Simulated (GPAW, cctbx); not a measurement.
# Reading charge transfer from structure factors

LiHfMg3Cu3, Amm2 (no. 38), a = 4.3082 Å, b = 6.2339 Å, c = 10.5432 Å, α = 90.00°, β = 90.00°, γ = 90.00°.

| atom | mult. | x | y | z |
| --- | --- | --- | --- | --- |
| Hf1 | 2 | 1/2 | 1/2 | 0.8323 |
| Cu1 | 2 | 0 | 1/2 | 0.1990 |
| Cu2 | 4 | 0 | 0.2737 | 0.8992 |
| Mg1 | 2 | 1/2 | 1/2 | 0.3529 |
| Mg2 | 4 | 1/2 | 0.2645 | 0.0857 |
| Li1 | 2 | 0 | 1/2 | 0.6301 |

The start was made by putting kin elements into a known structure type; the compound need not exist, or be stable, in this form.

Absolute values of the static structure factors of the conventional cell from DFT (PBE, GPAW) against free spherical atoms, in electrons:

| hkl | d (Å) | free atoms | crystal |
| --- | --- | --- | --- |
| 011 | 5.366 | 104.56 | 104.68 |
| 002 | 5.272 | 179.74 | 179.82 |
| 100 | 4.308 | 31.18 | 31.26 |
| 111 | 3.359 | 134.57 | 134.37 |
| 102 | 3.336 | 53.66 | 53.68 |
| 020 | 3.117 | 67.38 | 67.50 |
| 013 | 3.061 | 155.37 | 154.87 |
| 022 | 2.683 | 154.59 | 154.13 |
| 004 | 2.636 | 167.95 | 167.45 |
| 120 | 2.525 | 144.22 | 143.69 |

**Question.** Which way does charge move, and which reflections show it best?

Project each element's phase sum on the total phase. At low angle |F| should rise if density moves to atoms that scatter in phase and fall if it moves to atoms that scatter against it.

| hkl | Hf in phase | Cu in phase | Mg in phase | Li in phase | change (e) | (%) |
| --- | --- | --- | --- | --- | --- | --- |
| 011 | +1.8 | 0.0 | -1.8 | -0.3 | +0.13 | +0.1 |
| 002 | +2.0 | +2.6 | -2.0 | -1.8 | +0.08 | 0.0 |
| 100 | +2.0 | -6.0 | +6.0 | -2.0 | +0.08 | +0.3 |
| 111 | +1.9 | +1.3 | -1.9 | -1.1 | -0.20 | -0.1 |
| 102 | +1.9 | -1.9 | -2.0 | +1.1 | +0.02 | 0.0 |
| 020 | +2.0 | -1.8 | -1.9 | +2.0 | +0.12 | +0.2 |
| 013 | +1.9 | +2.2 | -2.0 | -1.2 | -0.50 | -0.3 |
| 022 | +1.4 | +1.7 | +3.5 | -0.3 | -0.46 | -0.3 |

Low-angle reflections that set elements apart and change by more than 0.05 e: 011, 002, 100, 111, 020, 013 and 022. The real-space density gives Voronoi charges Hf +0.12, Cu -0.05, Mg +0.05, Li -0.12 e. The signs that these charges predict hold for 111, 013 and 022 and fail for 011, 002, 100 and 020, so the simple rule can't give the direction here. The reflections see the density near the nuclei and the atoms' change of size and shape; Voronoi cells count what crosses the midplanes.

What the underlying runs cost (LiHfMg3Cu3), on shared hosts:

| program | run | level | atoms | k-mesh | cutoff | hardware | wall time |
| --- | --- | --- | --- | --- | --- | --- | --- |
| GPAW | relaxation | PBE | 8 | 4×4×4 | 670 eV | 4 MPI ranks of Arm Neoverse V1 | 24 min |
| GPAW | SCF and density | PBE | 8 | 6×5×5 | 550 eV | 4 MPI ranks of Arm Neoverse V1 | 68 s |
| cctbx | structure factors | – | – | – | – | 1 thread of Arm Neoverse V1 | 0.38 s |

Each time is that of one step. Some steps read the files of earlier runs, which need not all be listed here.
